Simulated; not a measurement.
# SiO (puckered monolayer (GeS type)): the gap up the ladder of methods

Wanted: a ladder of band gaps for SiO (puckered monolayer (GeS type)), from density functionals to G0W0.

Main program and level: unnamed code; density functionals, hybrids and G0W0, plane waves, PAW.

### 1. Starting point

The cell holds 4 atoms: 2 Si and 2 O. Its edges and angles: a = 4.509 Å, b = 2.686 Å, c = 27.400 Å, α = 90.0°, β = 90.0°, γ = 90.0°. Vacuum lies along c.

The structure was relaxed with PBE. The runs that relaxed it are not among those shown. The Coulomb interaction is cut off across the vacuum.

The logs state that the PAW files were generated under PBE.

### 2. PBE on the 4×8×1 mesh

Levels along a band path and on the mesh show where this functional puts the band edges.

This step: DFT, PBE, plane waves, PAW; PAW set soft_1.

File input.yaml:

```yaml
crystal:
  lattice:
    - [4.5089660309, 0.0, 0.0]
    - [0.0, 2.6859207781, 0.0]
    - [0.0, 0.0, 27.4]
  atoms:
    - { symbol: Si, position: [0.1910117887, 0.0, 0.5381102152] }
    - { symbol: O, position: [0.4089882113, 0.5, 0.510104564] }
    - { symbol: Si, position: [0.6910117887, 0.5, 0.4618897848] }
    - { symbol: O, position: [-0.0910117887, 0.0, 0.489895436] }
  periodic: [true, true, false]
kpoints:
  mp_grid: { grid: [4, 8, 1] }
  band_path:
    path: [[0, 0, 0], [0.5, 0, 0], [0.5, 0.5, 0], [0, 0.5, 0], [0, 0, 0]]
    npoints: 10
hamiltonian:
  xc: pbe
  pseudopotentials: { kind: paw, paw: { folder: soft_1 } }
scf:
  occupations: { method: fermi_dirac, width: 0.02 }
  n_extra_bands: 5
output:
  eigenvalues: true
  write_density: true
  write_potential: true
  elf: true
  volumetric_format: npy
```

Started as:

```console
$ dft run input.yaml --threads 4 --pin off --max-ram 17510MiB --backend cpu --events-out ev --progress --plain --runs-dir out
```

Numbers of over 12 decimals in the logs are rounded to 6 here.

What it wrote:

```text
scf.n_extra_bands = 5 over 10 filled bands (N_el = 20.0): the run solves 15 bands
Engine: dft, aarch64-unknown-linux-gnu
Pseudopotentials: kind: paw
Pseudopotential: Si, paw, valence charge 4, recommended cutoff 420 eV (normal), soft_1/Si.paw
Pseudopotential: O, paw, valence charge 6, recommended cutoff 420 eV (normal), soft_1/O.paw
Functional definition: PBE
  parameter kappa = 0.804
  parameter beta = 0.066725
  exchange = pbe_x(kappa = kappa, mu = beta*pi^2/3)
  correlation = pbe_c(beta = beta)
Crystal: 4 atoms, lattice volume = 331.834 Å³
Basis set: ecut = 420 eV, 6533 PW (Γ)
Bands: 15, of which v1, the nominal top of the filled ones, is band 10 counted from 1 (9 counted from 0)
Symmetry: 4 space group operations
Space group: Pmn21 (ITA 31), of the structure as read, at distance tolerance 6.9e-5 Å
k-points: 15 of 32 (time reversal used)
Non-local potential: Si, projectors of the file, l = 0: 2, l = 1: 2, l = 2: 1
Non-local potential: O, projectors of the file, l = 0: 2, l = 1: 2, l = 2: 1
PAW form: soft (Blöchl's): semilocal exchange-correlation on the pseudo side does not see the compensation charge
PAW one-centre angular grid: Si, 110 points (default); XC on 64 Gauss nodes
PAW one-centre angular grid: O, 110 points (default); XC on 64 Gauss nodes
Initial density: superposition of atomic densities (neutral atoms: chi_scale 0, normalization atom)
Initial wavefunctions: pseudopotential atomic-orbital guess
Functional: x = pbe(κ = 0.804, μ = 0.219515), c = pbe(β = 0.066725)
SCF iter   1: F=—  HF=-2409.202977 eV  |F-HF|=—  |Δ(HF+E_count)|=         —  Δρ=5.36e-2  dr2=8.89e0  ethr=3.10e-3  ⟨swp⟩=13.6  Hψ=2360  notcnv=0
preconditioner: auto → Resta (q_TF=auto, 1.708 Å⁻¹)  ε∞=1.5  [insulator: Δε(μ)=1.419 eV  Ē_g=11.637 eV  σ=0.020 eV  W_gap=1.00  n_scr=32 (ndim 8)  ℏωp=8.2 eV  f_vac=0.754  D(μ)=0.00/eV (n_scr^D=0)  ε∞_Penn≈1.5  vacuum switching on, ρ_ref=9.8e-3 e/Å³]
SCF iter   2: F=—  HF=-2407.281674 eV  |F-HF|=—  |Δ(HF+E_count)|=    1.92e0  Δρ=3.07e-2  dr2=1.99e0  ethr=3.10e-3  ⟨swp⟩=5.1  Hψ=854  notcnv=0  defer=15
SCF iter   3: F=—  HF=-2406.819454 eV  |F-HF|=—  |Δ(HF+E_count)|=   4.62e-1  Δρ=8.21e-3  dr2=1.46e-1  ethr=3.10e-3  ⟨swp⟩=3.6  Hψ=678  notcnv=0  defer=15
SCF iter   4: F=—  HF=-2406.807940 eV  |F-HF|=—  |Δ(HF+E_count)|=   1.15e-2  Δρ=1.21e-3  dr2=5.78e-3  ethr=7.30e-4  ⟨swp⟩=2.8  Hψ=504  notcnv=0  defer=15
SCF iter   5: F=—  HF=-2406.807778 eV  |F-HF|=—  |Δ(HF+E_count)|=   1.63e-4  Δρ=3.28e-4  dr2=2.89e-4  ethr=2.89e-5  ⟨swp⟩=3.5  Hψ=520  notcnv=0  defer=15
SCF iter   6: F=—  HF=-2406.807831 eV  |F-HF|=—  |Δ(HF+E_count)|=   5.36e-5  Δρ=9.08e-5  dr2=2.79e-5  ethr=1.44e-6  ⟨swp⟩=3.1  Hψ=448  notcnv=0  defer=15
SCF iter   7: F=—  HF=-2406.807910 eV  |F-HF|=—  |Δ(HF+E_count)|=   7.85e-5  Δρ=1.75e-5  dr2=1.31e-6  ethr=1.39e-7  ⟨swp⟩=2.9  Hψ=394  notcnv=0  defer=15
SCF iter   8: F=-2406.807910 eV  HF=-2406.807910 eV  |F-HF|=5.86e-8  |Δ(HF+E_count)|=   5.54e-8  Δρ=4.22e-6  dr2=7.61e-8  ethr=5.00e-10  ⟨swp⟩=16.8  Hψ=1691  notcnv=0
SCF 1 converged in 8 iterations: F = -2406.807910 eV  dr2 = 7.61e-8
[...]
NSCF: frozen V_eff on 41 k-points
WARN: The output density's exchange-correlation potential varies sharply where the density is thin. Do not read a vacuum level from v_tot or v_xc, or from such a field of the output density. On a cell that repeats whose density bears no net charge and no dipole along the vacuum's axis use v_es (v_loc + v_h of the components); under efield.dipole_correction with no amplitude use v_es + v_field, which holds any externa [...]
SCF converged after 8 iterations
Free energy (F): -2406.807910 eV
Harris-Foulkes:  -2406.807910 eV  (|F-HF|=5.86e-8)
Internal energy: -2406.807910 eV  (E = F + TS)
E sigma→0 (E₀):  -2406.807910 eV
Fermi energy:    -4.741850 eV
--- Per-component energies (eV) ---
  E_band       = -281.118625
  E_kinetic    = 420.993746
  E_local      = -18424.716826  (includes V_loc(G=0)·N_el)
  E_nonlocal   = 149.012210
  E_hartree    = 8970.138235
  E_xc         = -255.777523
  E_vxc        = -277.582630  (∫ρ·V_xc dr)
  E_paw        = -1347.519344  (= ΣΔE_a)
  E_vpaw       = -89.086576  (= ΣTr[D̂ρ^β])
  E_aug_tail   = 0.001632  (compensation charges beyond the density's cutoff)
  E_ewald      = 8081.059962
  E_smearing   = -0.000000  (= −TS)
  E_closure    = -0.000000  (closes the sum)
  Σ components = -2406.807910   (vs F -2406.807910, Δ=0.00e0)
--- Band table (eV; the first three rows and the last of 15) ---
  k-point 0: bands = [... 6 lower, -9.9436, -9.6773, -8.6991, -6.5628, -2.7494, -1.7653 (-1.7653°), -0.4218 (-0.4278°), -0.3516, ... 1 higher]
  k-point 1: bands = [... 6 lower, -10.8325, -9.4185, -8.5823, -6.4309, -2.2368, -1.5889 (-1.5889°), -0.1091 (-0.1147°), -0.0920, ... 1 higher]
  k-point 2: bands = [... 6 lower, -11.3144, -9.3002, -8.0134, -6.0839, -2.0092, -1.1405, 0.1649 (0.1647°), 0.3372, ... 1 higher]
  k-point 14: bands = [... 6 lower, -9.6708, -9.6708, -5.8450, -5.8450, -3.4313, -3.4313, -0.3208, -0.3208, ... 1 higher]
  ° read free of the cell's end (the report's vacuum.weakly_bound_levels)
```

The job ended after 5.7 s (4 threads of Arm Neoverse V1, shared host; peak memory 0.5 GiB; 22 s of CPU time).

The column dr2 measures how far the density is from self-consistency, as an energy; F and HF (Harris–Foulkes) agree once it is small.

This step gave:

```
filled bands                    : 10
gap                             : 1.407 eV
valence top at                  : k = (0.000, 0.450, 0.000)
conduction bottom at            : Y
least direct gap                : 1.427 eV
cell height                     : 27.4 Å
thickness between outer atoms   : 2.088 Å
ionisation potential (top face) : 5.420 eV
electron affinity (top face)    : 4.013 eV
```

Over mesh and path the gap is 1.407 eV, from k = (0.000, 0.450, 0.000) to k = (0.000, 0.500, 0.000). The least direct gap found is 1.427 eV, at k = (0.000, 0.450, 0.000). On the 4×8×1 mesh alone the same run gives 1.459 eV, so that mesh misses an edge of PBE: 1.459 − 1.407 = +0.052 eV. The program's warnings for this run: xc potential rough in thin density.

### 3. HSE06 on the 4×6×1 mesh

HSE06 mixes in a quarter of exact exchange at short range.

This step: DFT, HSE06, plane waves, PAW; PAW set soft_1.

File input.yaml:

```yaml
crystal:
  lattice:
    - [4.5089660309, 0.0, 0.0]
    - [0.0, 2.6859207781, 0.0]
    - [0.0, 0.0, 27.4]
  atoms:
    - { symbol: Si, position: [0.1910117887, 0.0, 0.5381102152] }
    - { symbol: O, position: [0.4089882113, 0.5, 0.510104564] }
    - { symbol: Si, position: [0.6910117887, 0.5, 0.4618897848] }
    - { symbol: O, position: [-0.0910117887, 0.0, 0.489895436] }
  periodic: [true, true, false]
kpoints:
  mp_grid: { grid: [4, 6, 1] }
  band_path:
    path:
      - [0.0, 0.0, 0.0]
      - [0.5, 0.0, 0.0]
      - [0.5, 0.5, 0.0]
      - [0.0, 0.5, 0.0]
      - [0.0, 0.45, 0.0]
    npoints: 1
hamiltonian:
  xc: hse06
  pseudopotentials: { kind: paw, paw: { folder: soft_1 } }
scf:
  occupations: { method: fixed }
  n_extra_bands: 5
  convergence: { dr2_threshold: 1.0e-10 }
output:
  eigenvalues: true
```

What it wrote:

```text
[...]
davidson cushion auto → on  (no smearing: the cushion is to keep the highest requested band from converging to the state above it; pin scf.eigensolver.cushion to override)
Crystal: 4 atoms, lattice volume = 331.834 Å³
Basis set: ecut = 420 eV, 6533 PW (Γ)
Bands: 15, of which v1, the nominal top of the filled ones, is band 10 counted from 1 (9 counted from 0)
Symmetry: 4 space group operations
[...]
k-points: 12 of 24 (time reversal used)
[...]
iter 1 solved again at ethr=4.57e-2 eV; its pass at ethr=1.00e-1 eV (dr2=9.13e0 eV) is discarded
[...]
SCF iter   6: F=-2406.798427 eV  HF=-2406.798421 eV  |F-HF|=5.75e-6  |Δ(HF+E_count)|=   2.63e-5  Δρ=1.14e-4  dr2=2.11e-5  ethr=1.71e-6  ⟨swp⟩=5.1  Hψ=601  notcnv=0
SCF 1 stopped early in 6 iterations: F = -2406.798427 eV  dr2 = 2.11e-5
[...]
NSCF: frozen V_eff on 5 k-points
hybrid SCF converged: 2 outer / 11 inner (+6 warm-up), last move |dexx| = 4.00e-7 eV, tail = 2.73e-9 eV
Stability not checked: this state was not tested for a lower state beside it, because the functional holds exact exchange (a hybrid, or Hartree-Fock), whose exchange loop this test does not read (fock_operator; see scf.lower_state_search)
Free energy (F): -2407.136559 eV
Frozen-core exchange: fock
[...]
Internal energy: -2407.136559 eV  (E = F + TS)
E sigma→0 (E₀):  -2407.136559 eV
Fermi energy:    -5.926284 eV
[...]
--- Band table (eV; the first three rows and the last of 12) ---
  k-point 0: bands = [... 6 lower, -11.0992, -10.9306, -9.8892, -7.3410, -2.3065, -1.4335, -0.2999, 0.2095, ... 1 higher]
  k-point 1: bands = [... 6 lower, -12.6622, -10.6258, -9.4736, -7.0661, -1.4288, -1.1531, 0.2669, 0.3140, ... 1 higher]
  k-point 2: bands = [... 6 lower, -12.2989, -10.7936, -7.9423, -6.3672, -2.5890, -0.9611, 0.3406, 1.1007, ... 1 higher]
  k-point 11: bands = [... 6 lower, -11.0674, -11.0674, -6.2647, -6.2647, -3.2829, -3.2829, 0.2063, 0.2063, ... 1 higher]
  the weakly bound empty levels are not read free of the cell's end (exact_exchange)
```

The job ended after 1.7 min (4 threads; peak memory 5.2 GiB).

This step gave:

- gap: 2.038 eV
- valence top at: k = (0.000, 0.450, 0.000)
- conduction bottom at: Y
- least direct gap: 2.067 eV
- cell height: 27.4 Å
- thickness between outer atoms: 2.088 Å
- ionisation potential (top face): 5.870 eV
- electron affinity (top face): 3.832 eV
- exact-exchange fraction: 0.25

Over mesh and listed points the gap is 2.038 eV, from k = (0.000, 0.450, 0.000) to k = (0.000, 0.500, 0.000). The least direct gap found is 2.067 eV, at k = (0.000, 0.450, 0.000). On the 4×6×1 mesh alone the same run gives 2.094 eV, so that mesh misses an edge of HSE06: 2.094 − 2.038 = +0.056 eV. HSE06 against PBE: 2.038 − 1.407 = +0.631 eV. The runs also differ in mesh (4×8×1 and 4×6×1), so how much of this comes from the functional alone is not known.

### 4. PBE0 on the 4×6×1 mesh

PBE0 mixes in a quarter of exact exchange at all distances.

This step: DFT, PBE0, plane waves, PAW; PAW set soft_1.

input.yaml, as its differences from that of step 3:

```diff
@@ -22,3 +22,3 @@
 hamiltonian:
-  xc: hse06
+  xc: pbe0
   pseudopotentials: { kind: paw, paw: { folder: soft_1 } }
@@ -27,3 +27,2 @@
   n_extra_bands: 5
-  convergence: { dr2_threshold: 1.0e-10 }
 output:
```

What it wrote:

```text
[...]
Crystal: 4 atoms, lattice volume = 331.834 Å³
Basis set: ecut = 420 eV, 6533 PW (Γ)
Bands: 15, of which v1, the nominal top of the filled ones, is band 10 counted from 1 (9 counted from 0)
Symmetry: 4 space group operations
[...]
k-points: 12 of 24 (time reversal used)
[...]
k-point 0: bands = [... 6 lower, -11.5245, -11.3326, -10.3011, -7.7385, -1.9407, -1.0990, -0.0997, 0.3252, ... 1 higher]
  k-point 1: bands = [... 6 lower, -13.0785, -11.0374, -9.8941, -7.4667, -1.0580, -0.7955, 0.4730, 0.5725, ... 1 higher]
  k-point 2: bands = [... 6 lower, -12.7208, -11.2034, -8.3395, -6.7487, -2.2325, -0.5932, 0.7180, 1.4309, ... 1 higher]
  k-point 11: bands = [... 6 lower, -11.4786, -11.4786, -6.6220, -6.6220, -2.9556, -2.9556, 0.5823, 0.5823, ... 1 higher]
  the weakly bound empty levels are not read free of the cell's end (exact_exchange)
[key lines of the parts left out:]
Free energy (F): -2407.645742 eV
Fermi energy:    -6.281922 eV
```

The job ended after 98 s (4 threads; peak memory 5.2 GiB; 6.2 min of CPU time).

Numbers from this step:

```
gap                             : 2.709 eV
valence top at                  : k = (0.000, 0.450, 0.000)
conduction bottom at            : Y
least direct gap                : 2.725 eV
ionisation potential (top face) : 6.217 eV
electron affinity (top face)    : 3.507 eV
exact-exchange fraction         : 0.25
```

Over mesh and listed points the gap is 2.709 eV, from k = (0.000, 0.450, 0.000) to k = (0.000, 0.500, 0.000). The least direct gap found is 2.725 eV, at k = (0.000, 0.450, 0.000). On the 4×6×1 mesh alone the same run gives 2.775 eV, so that mesh misses an edge of PBE0: 2.775 − 2.709 = +0.066 eV. PBE0 against HSE06: 2.709 − 2.038 = +0.671 eV, with the same mesh, files and cutoff, and both edges at the same k points.

### 5. G0W0@PBE, 4×6×1 mesh, 643 empty bands, screening to 90 eV, PAW set soft_1 files

G0W0 replaces the xc potential by a self-energy built once from the orbitals of the start. Levels are corrected in the window of bands that the input names, at points of the mesh.

This step: G0W0 on PBE, plane waves, PAW; PAW set soft_1.

File input.yaml:

```yaml
crystal:
  lattice:
    - [4.5089660309, 0.0, 0.0]
    - [0.0, 2.6859207781, 0.0]
    - [0.0, 0.0, 27.4]
  atoms:
    - { symbol: Si, position: [0.1910117887, 0.0, 0.5381102152] }
    - { symbol: O, position: [0.4089882113, 0.5, 0.510104564] }
    - { symbol: Si, position: [0.6910117887, 0.5, 0.4618897848] }
    - { symbol: O, position: [-0.0910117887, 0.0, 0.489895436] }
  periodic: [true, true, false]
kpoints:
  mp_grid: { grid: [4, 6, 1] }
hamiltonian:
  xc: pbe
  pseudopotentials: { kind: paw, paw: { folder: soft_1 } }
scf:
  occupations: { method: fixed }
  convergence: { dr2_threshold: 1.0e-10 }
gw:
  n_empty_bands: 643
  ecut_chi: 90.0
  qp_bands: [v2, c2]
  qp_kpoints: band_edges
  screening: { model: contour_deformation }
```

What it wrote:

```text
[...]
Crystal: 4 atoms, lattice volume = 331.834 Å³
Basis set: ecut = 420 eV, 6533 PW (Γ)
Bands: 14, of which v1, the nominal top of the filled ones, is band 10 counted from 1 (9 counted from 0)
Symmetry: 4 space group operations
[...]
k-points: 12 of 24 (time reversal used)
[...]
8    10     -7.8821   -17.6165     3.1170   -14.0139  0.5708    -8.4101    -8.3677  root ?
[...]
11     9     -5.8414   -15.5767     1.0341   -14.0747  0.6550    -6.3281    -6.3093  root
    11    10     -5.8414   -15.5767     1.0341   -14.0747  0.6550    -6.3281    -6.3093  root
    11    11     -3.4291    -9.5914    -2.9713   -12.9981  0.6628    -2.9768    -2.9937  root
    11    12     -3.4291    -9.5914    -2.9713   -12.9981  0.6628    -2.9768    -2.9937  root
[key lines of the parts left out:]
SCF converged after 10 iterations
Free energy (F): -2406.794218 eV
Fermi energy:    -5.466654 eV
```

Elapsed: 11 min, on 4 threads; peak memory 6.4 GiB; 43 min of CPU time.

Numbers from this step:

* bands summed: 653
* plane waves in the screening matrix: 617
* G0W0 gap over the corrected points: 2.549 eV
* k of the valence top: 0, -0.5, 0
* k of the conduction bottom: 0, -0.5, 0
* starting gap on the mesh: 1.455 eV
* Z at the valence top: 0.6625
* Z at the conduction bottom: 0.6810
* least direct G0W0 gap over the corrected points: 2.549 eV

Over 7 of 12 irreducible mesh points the G0W0 gap is 2.549 eV, direct, at k = (0.000, -0.500, 0.000). The PBE gap of this run on the mesh is 1.455 eV. The two states that bound the G0W0 gap lie that far apart at the start, so the correction of the gap is 2.549 − 1.455 = +1.094 eV. The program marks 4 of the 28 corrected levels as in doubt (Z under floor), neither edge state among them.

[end of part 1 of 2]

[Paths, hosts, dates, memory and timing lines, banners, echoed tables and standing remarks are left out of the program output.]

[Logs are printed without paths, hosts, clocks, repeated set-up lines and the standing remarks that a program may print on its own settings, such as how far it seeks lower states.]

[Runs of the session that timed out or met a known fault of the program may be left out.]

[Cells called generated may have been cut or substituted from an entry of the Crystallography Open Database or the Materials Project.]

[Hosts, paths, dates, database ids (printed as entryN), source tags and the programs' standing remarks are cut or masked in the printed files.]
